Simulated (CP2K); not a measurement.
# NEXAFS of carbon tetrafluoride from linear-response TDDFT, part 2 of 3

Aim: the absorption lines of gas-phase carbon tetrafluoride (C K and F K edges), atom by atom, and how they depend on functional, basis and the core-level correction.

CP2K 2026.2; core excitations of carbon tetrafluoride by linear-response TDDFT with core-valence separation.

So far. Step 2 (Geometry): The optimisation converged. Bond lengths (Å): F1–C2 1.348, C2–F3 1.348, C2–F4 1.348, C2–F5 1.350. Step 4 (GW2X correction, C K edge): Against PBEh(45%) in aug-cc-pVTZ, the leading line moves by +6.87 eV, to 299.39 eV.

## 6. GW2X correction, F K edge

Level of this step: core excitations by linear-response TDDFT with core-valence separation, all-electron GAPW, PBEh(45%), GW2X correction of the core level (CP2K).

Changed: GW2X switched on. The orbitals of the earlier run with this functional and basis are copied in, so most of the SCF is skipped.

Input file run.inp:

```
&GLOBAL
  PROJECT mol
  RUN_TYPE ENERGY
  PRINT_LEVEL LOW
  PREFERRED_DIAG_LIBRARY SCALAPACK
&END GLOBAL
&FORCE_EVAL
  &DFT
    BASIS_SET_FILE_NAME EMSL_BASIS_SETS
    POTENTIAL_FILE_NAME POTENTIAL
    AUTO_BASIS RI_XAS MEDIUM
    CHARGE 0
    &MGRID
      CUTOFF 300
      REL_CUTOFF 50
      NGRIDS 5
    &END MGRID
    &QS
      METHOD GAPW
    &END QS
    &POISSON
      PERIODIC NONE
      PSOLVER WAVELET
    &END POISSON
    &SCF
      SCF_GUESS RESTART
      EPS_SCF 1.0E-07
      MAX_SCF 60
    &END SCF
    &XC
      &XC_FUNCTIONAL
        &HYB_GGA_XC_PBEH
          _BETA 0.45
        &END HYB_GGA_XC_PBEH
      &END XC_FUNCTIONAL
      &HF
        FRACTION 0.45
        &MEMORY
          MAX_MEMORY 3000
        &END MEMORY
      &END HF
    &END XC
    &XAS_TDP
      &DONOR_STATES
        DEFINE_EXCITED BY_INDEX
        ATOM_LIST 1
        STATE_TYPES 1s
        N_SEARCH 5
        LOCALIZE
      &END DONOR_STATES
      TAMM_DANCOFF T
      N_EXCITED 30
      GRID F 150 200
      &KERNEL
        RI_REGION 3
        &XC_FUNCTIONAL
          &HYB_GGA_XC_PBEH
            _BETA 0.45
          &END HYB_GGA_XC_PBEH
        &END XC_FUNCTIONAL
        &EXACT_EXCHANGE
          FRACTION 0.45
        &END EXACT_EXCHANGE
      &END KERNEL
      &GW2X
      &END GW2X
    &END XAS_TDP
    &LOCALIZE
    &END LOCALIZE
  &END DFT
  &SUBSYS
    &CELL
      ABC 11 11 11
      PERIODIC NONE
    &END CELL
    &TOPOLOGY
      &CENTER_COORDINATES
      &END CENTER_COORDINATES
    &END TOPOLOGY
    &COORD
      F    -0.067803   -1.031616   -0.864549
      C     0.000311    0.000441    0.000474
      F    -0.064076    1.170804   -0.664502
      F    -1.038404   -0.070401    0.857273
      F     1.169973   -0.069229    0.671304
    &END COORD
    &KIND F
      BASIS_SET aug-cc-pVTZ
      POTENTIAL ALL
    &END KIND
    &KIND C
      BASIS_SET aug-cc-pVTZ
      POTENTIAL ALL
    &END KIND
  &END SUBSYS
&END FORCE_EVAL
```

On the command line:

```
$ OMP_NUM_THREADS=2 cp2k.psmp -i run.inp -o run.out
```

Numbers of over 12 decimals in the logs are rounded to 6 here.

What it wrote:

```text
 [... SCF ...]
 Total energy:                                              -437.252324
 [...]
  # Start of calculations for donor state of type 1s for atom   1 of kind F
    The following localized MO(s) have been associated with the donor state(s)
    based on the overlap with the components of a minimal STO basis:
                                             Spin   MO index     overlap(sum)
                                                1          4          0.99896
[...]
4                        0.000015
      Final GW2X shift for this donor MO (eV):   4.737735
    Calculations done:
    First singlet XAS excitation energy (eV):                689.258336
    Ionization potentials for XPS (GW2X):                    692.148289
  !===========================================================================!
  !     End of TDDFPT driven X-rays absorption spectroscopy calculations      !
  !===========================================================================!
 ENERGY| Total FORCE_EVAL ( QS ) energy [hartree]           -435.793798
```

Run time: 27 s. Hardware: 2 threads of Arm Neoverse V2, shared host; peak memory 3.1 GiB.

The closing ENERGY line (-435.794 Ha) differs from the SCF total energy (-437.252 Ha); it is printed after the GW2X step and isn't used here.

Against PBEh(45%) in aug-cc-pVTZ, the leading line moves by +4.74 eV, to 689.26 eV.

| atom | GW2X shift (eV) | core ionisation energy (eV) | leading line (eV) | term value (eV) |
| --- | --- | --- | --- | --- |
| F1 | 4.74 | 692.15 | 689.26 | 2.89 |

## 7. Another functional, C K edge

Changed: functional from PBEh(45%) to BHandHLYP.

Input file run.inp:

```
&GLOBAL
  PROJECT mol
  RUN_TYPE ENERGY
  PRINT_LEVEL LOW
  PREFERRED_DIAG_LIBRARY SCALAPACK
&END GLOBAL
&FORCE_EVAL
  &DFT
    BASIS_SET_FILE_NAME EMSL_BASIS_SETS
    POTENTIAL_FILE_NAME POTENTIAL
    AUTO_BASIS RI_XAS MEDIUM
    CHARGE 0
    &MGRID
      CUTOFF 300
      REL_CUTOFF 50
      NGRIDS 5
    &END MGRID
    &QS
      METHOD GAPW
    &END QS
    &POISSON
      PERIODIC NONE
      PSOLVER WAVELET
    &END POISSON
    &SCF
      SCF_GUESS ATOMIC
      EPS_SCF 1.0E-07
      MAX_SCF 60
    &END SCF
    &XC
      &XC_FUNCTIONAL
        &HYB_GGA_XC_BHANDHLYP
        &END HYB_GGA_XC_BHANDHLYP
      &END XC_FUNCTIONAL
      &HF
        FRACTION 0.5
        &MEMORY
          MAX_MEMORY 3000
        &END MEMORY
      &END HF
    &END XC
    &XAS_TDP
      &DONOR_STATES
        DEFINE_EXCITED BY_INDEX
        ATOM_LIST 2
        STATE_TYPES 1s
        N_SEARCH 5
        LOCALIZE
      &END DONOR_STATES
      TAMM_DANCOFF T
      N_EXCITED 30
      GRID C 150 200
      &KERNEL
        RI_REGION 3
        &XC_FUNCTIONAL
          &HYB_GGA_XC_BHANDHLYP
          &END HYB_GGA_XC_BHANDHLYP
        &END XC_FUNCTIONAL
        &EXACT_EXCHANGE
          FRACTION 0.5
        &END EXACT_EXCHANGE
      &END KERNEL
    &END XAS_TDP
    &LOCALIZE
    &END LOCALIZE
  &END DFT
  &SUBSYS
    &CELL
      ABC 11 11 11
      PERIODIC NONE
    &END CELL
    &TOPOLOGY
      &CENTER_COORDINATES
      &END CENTER_COORDINATES
    &END TOPOLOGY
    &COORD
      F    -0.067803   -1.031616   -0.864549
      C     0.000311    0.000441    0.000474
      F    -0.064076    1.170804   -0.664502
      F    -1.038404   -0.070401    0.857273
      F     1.169973   -0.069229    0.671304
    &END COORD
    &KIND F
      BASIS_SET aug-cc-pVTZ
      POTENTIAL ALL
    &END KIND
    &KIND C
      BASIS_SET aug-cc-pVTZ
      POTENTIAL ALL
    &END KIND
  &END SUBSYS
&END FORCE_EVAL
```

What it wrote:

```text
 [... SCF ...]
 Total energy:                                              -437.498633
 [...]
  # Start of calculations for donor state of type 1s for atom   2 of kind C
    The following localized MO(s) have been associated with the donor state(s)
    based on the overlap with the components of a minimal STO basis:
                                             Spin   MO index     overlap(sum)
                                                1          5          1.00046
    The next best overlap for spin 1 is 0.00000 for MO with index    1
    Mulliken population analysis retricted to the associated MO(s) yields:
                                                  Spin  MO index     charge
                                                     1         5      1.001
    Calculations done:
    First singlet XAS excitation energy (eV):                294.452237
  !===========================================================================!
  !     End of TDDFPT driven X-rays absorption spectroscopy calculations      !
  !===========================================================================!
 ENERGY| Total FORCE_EVAL ( QS ) energy [hartree]           -437.498633
```

The job ended after 50 s (2 threads; peak memory 2.8 GiB).

Against PBEh(45%) in aug-cc-pVTZ, the leading line moves by +1.93 eV, to 294.45 eV; the strength of C2's goes from 0.1080 to 0.1136.

## 8. Another functional, F K edge

Changed: functional from PBEh(45%) to PBE0.

Input file run.inp:

```
&GLOBAL
  PROJECT mol
  RUN_TYPE ENERGY
  PRINT_LEVEL LOW
  PREFERRED_DIAG_LIBRARY SCALAPACK
&END GLOBAL
&FORCE_EVAL
  &DFT
    BASIS_SET_FILE_NAME EMSL_BASIS_SETS
    POTENTIAL_FILE_NAME POTENTIAL
    AUTO_BASIS RI_XAS MEDIUM
    CHARGE 0
    &MGRID
      CUTOFF 300
      REL_CUTOFF 50
      NGRIDS 5
    &END MGRID
    &QS
      METHOD GAPW
    &END QS
    &POISSON
      PERIODIC NONE
      PSOLVER WAVELET
    &END POISSON
    &SCF
      SCF_GUESS ATOMIC
      EPS_SCF 1.0E-07
      MAX_SCF 60
    &END SCF
    &XC
      &XC_FUNCTIONAL
        &HYB_GGA_XC_PBEH
        &END HYB_GGA_XC_PBEH
      &END XC_FUNCTIONAL
      &HF
        FRACTION 0.25
        &MEMORY
          MAX_MEMORY 3000
        &END MEMORY
      &END HF
    &END XC
    &XAS_TDP
      &DONOR_STATES
        DEFINE_EXCITED BY_INDEX
        ATOM_LIST 1
        STATE_TYPES 1s
        N_SEARCH 5
        LOCALIZE
      &END DONOR_STATES
      TAMM_DANCOFF T
      N_EXCITED 30
      GRID F 150 200
      &KERNEL
        RI_REGION 3
        &XC_FUNCTIONAL
          &HYB_GGA_XC_PBEH
          &END HYB_GGA_XC_PBEH
        &END XC_FUNCTIONAL
        &EXACT_EXCHANGE
          FRACTION 0.25
        &END EXACT_EXCHANGE
      &END KERNEL
    &END XAS_TDP
    &LOCALIZE
    &END LOCALIZE
  &END DFT
  &SUBSYS
    &CELL
      ABC 11 11 11
      PERIODIC NONE
    &END CELL
    &TOPOLOGY
      &CENTER_COORDINATES
      &END CENTER_COORDINATES
    &END TOPOLOGY
    &COORD
      F    -0.067803   -1.031616   -0.864549
      C     0.000311    0.000441    0.000474
      F    -0.064076    1.170804   -0.664502
      F    -1.038404   -0.070401    0.857273
      F     1.169973   -0.069229    0.671304
    &END COORD
    &KIND F
      BASIS_SET aug-cc-pVTZ
      POTENTIAL ALL
    &END KIND
    &KIND C
      BASIS_SET aug-cc-pVTZ
      POTENTIAL ALL
    &END KIND
  &END SUBSYS
&END FORCE_EVAL
```

What it wrote:

```text
 [... SCF ...]
 Total energy:                                              -437.250951
 [...]
  # Start of calculations for donor state of type 1s for atom   1 of kind F
    The following localized MO(s) have been associated with the donor state(s)
    based on the overlap with the components of a minimal STO basis:
                                             Spin   MO index     overlap(sum)
                                                1          4          0.99876
    The next best overlap for spin 1 is 0.00000 for MO with index    1
    Mulliken population analysis retricted to the associated MO(s) yields:
                                                  Spin  MO index     charge
                                                     1         4      0.999
    Calculations done:
    First singlet XAS excitation energy (eV):                675.012601
  !===========================================================================!
  !     End of TDDFPT driven X-rays absorption spectroscopy calculations      !
  !===========================================================================!
 ENERGY| Total FORCE_EVAL ( QS ) energy [hartree]           -437.250951
```

It took 50 s on 2 threads; peak memory 2.8 GiB; 93 s of CPU time.

For F1 the rule picks another line of the list in the two runs, so no shift is given.

## 9. Another basis, C K edge

Changed: basis from aug-cc-pVTZ to pc-2.

Input file run.inp:

```
&GLOBAL
  PROJECT mol
  RUN_TYPE ENERGY
  PRINT_LEVEL LOW
  PREFERRED_DIAG_LIBRARY SCALAPACK
&END GLOBAL
&FORCE_EVAL
  &DFT
    BASIS_SET_FILE_NAME EMSL_BASIS_SETS
    POTENTIAL_FILE_NAME POTENTIAL
    AUTO_BASIS RI_XAS MEDIUM
    CHARGE 0
    &MGRID
      CUTOFF 300
      REL_CUTOFF 50
      NGRIDS 5
    &END MGRID
    &QS
      METHOD GAPW
    &END QS
    &POISSON
      PERIODIC NONE
      PSOLVER WAVELET
    &END POISSON
    &SCF
      SCF_GUESS ATOMIC
      EPS_SCF 1.0E-07
      MAX_SCF 60
    &END SCF
    &XC
      &XC_FUNCTIONAL
        &HYB_GGA_XC_PBEH
          _BETA 0.45
        &END HYB_GGA_XC_PBEH
      &END XC_FUNCTIONAL
      &HF
        FRACTION 0.45
        &MEMORY
          MAX_MEMORY 3000
        &END MEMORY
      &END HF
    &END XC
    &XAS_TDP
      &DONOR_STATES
        DEFINE_EXCITED BY_INDEX
        ATOM_LIST 2
        STATE_TYPES 1s
        N_SEARCH 5
        LOCALIZE
      &END DONOR_STATES
      TAMM_DANCOFF T
      N_EXCITED 30
      GRID C 150 200
      &KERNEL
        RI_REGION 3
        &XC_FUNCTIONAL
          &HYB_GGA_XC_PBEH
            _BETA 0.45
          &END HYB_GGA_XC_PBEH
        &END XC_FUNCTIONAL
        &EXACT_EXCHANGE
          FRACTION 0.45
        &END EXACT_EXCHANGE
      &END KERNEL
    &END XAS_TDP
    &LOCALIZE
    &END LOCALIZE
  &END DFT
  &SUBSYS
    &CELL
      ABC 11 11 11
      PERIODIC NONE
    &END CELL
    &TOPOLOGY
      &CENTER_COORDINATES
      &END CENTER_COORDINATES
    &END TOPOLOGY
    &COORD
      F    -0.067803   -1.031616   -0.864549
      C     0.000311    0.000441    0.000474
      F    -0.064076    1.170804   -0.664502
      F    -1.038404   -0.070401    0.857273
      F     1.169973   -0.069229    0.671304
    &END COORD
    &KIND F
      BASIS_SET pc-2
      POTENTIAL ALL
    &END KIND
    &KIND C
      BASIS_SET pc-2
      POTENTIAL ALL
    &END KIND
  &END SUBSYS
&END FORCE_EVAL
```

What it wrote:

```text
 [... SCF ...]
 Total energy:                                              -437.268239
 [...]
  # Start of calculations for donor state of type 1s for atom   2 of kind C
    The following localized MO(s) have been associated with the donor state(s)
    based on the overlap with the components of a minimal STO basis:
                                             Spin   MO index     overlap(sum)
                                                1          5          0.99841
    The next best overlap for spin 1 is 0.00000 for MO with index    1
    Mulliken population analysis retricted to the associated MO(s) yields:
                                                  Spin  MO index     charge
                                                     1         5      0.999
    Calculations done:
    First singlet XAS excitation energy (eV):                292.608186
  !===========================================================================!
  !     End of TDDFPT driven X-rays absorption spectroscopy calculations      !
  !===========================================================================!
 ENERGY| Total FORCE_EVAL ( QS ) energy [hartree]           -437.268239
```

Wall time 24 s (2 threads); peak memory 1.4 GiB; 42 s of CPU time.

Against PBEh(45%) in aug-cc-pVTZ, the leading line moves by +0.09 eV, to 292.61 eV.

| atom | energy (eV) | states | strength, one atom |
| --- | --- | --- | --- |
| C2 (bonded to 4 F) | 292.61 | 1 | 0.1120 |
|  | 292.76 | 1 | 0.1124 |
|  | 292.82 | 1 | 0.1125 |
|  | 298.02 | 1 | 0.0052 |

(Part 2 of 3 ends here.)

[Banner, clock and machine lines of the logs are left out without a mark of their own.]

[Logs are printed without paths, hosts, clocks, repeated set-up lines and the standing remarks that a program may print on its own settings, such as how far it seeks lower states.]

[Hosts, paths, dates, database ids (printed as entryN), source tags and the programs' standing remarks are cut or masked in the printed files.]
